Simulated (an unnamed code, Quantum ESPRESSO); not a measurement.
# HfO2, fluorite type, strained in the (001) plane: the gap on the mesh at a withheld member of a series

How the rows were computed: Quantum ESPRESSO 7.5, PBE, JTH PAW. The cubic cell is relaxed first; each member is held at its strain in the plane while the axis along [001] relaxes. pwcond (ikind = 0) gives the complex bands along [001] at three points across. Fixed occupations. The series steps biaxial strain in the plane.

| biaxial strain in the plane | gap on the mesh (eV) |
| --- | --- |
| -4 % | 3.308 |
| -3 % | 3.504 |
| -2 % | 3.669 |
| -1 % | 3.790 |
| 0 % | 3.805 |
| 1 % | 3.659 |
| 2 % | 3.492 |
| 3 % | 3.299 |

One more run was made and is withheld. What is the gap on the mesh at 4 %?

**Worked estimate.** The rows at 2 % and 3 % give a slope of (3.299 − (3.492))/(3 − (2)) = −0.193, so a straight line gives 3.106 eV. A parabola through these and the row at 1 % gives 3.080 eV.

**The withheld run.** 3.110 eV. The line misses by −0.004 and the parabola by −0.030 eV. The line does better here.

**Limits.** Atoms keep their symmetric sites, so polar or tilted distortions are left out; semilocal gaps and decay constants are too small; no spin-orbit coupling; three points across.

Wall times in the study that this comes from, which may hold more runs than are used here (PBE, HfO2, 6 atoms), all on 4 MPI ranks of Arm Neoverse V1, shared host:

| program | run | k-mesh | cutoff | runs | wall time |
| --- | --- | --- | --- | --- | --- |
| Quantum ESPRESSO's pw.x | cell relaxation | 8×8×6 | 56 Ry | 9 | 89 s to 3.4 min each |
| Quantum ESPRESSO's pw.x | SCF | 8×8×6 | 45 Ry | 9 | 29 to 42 s each |
| Quantum ESPRESSO's pwcond.x | complex bands | – | – | 9 | 2.3 to 3.1 min each |

Each time is that of one step. Some steps read the files of earlier runs, which need not all be listed here.
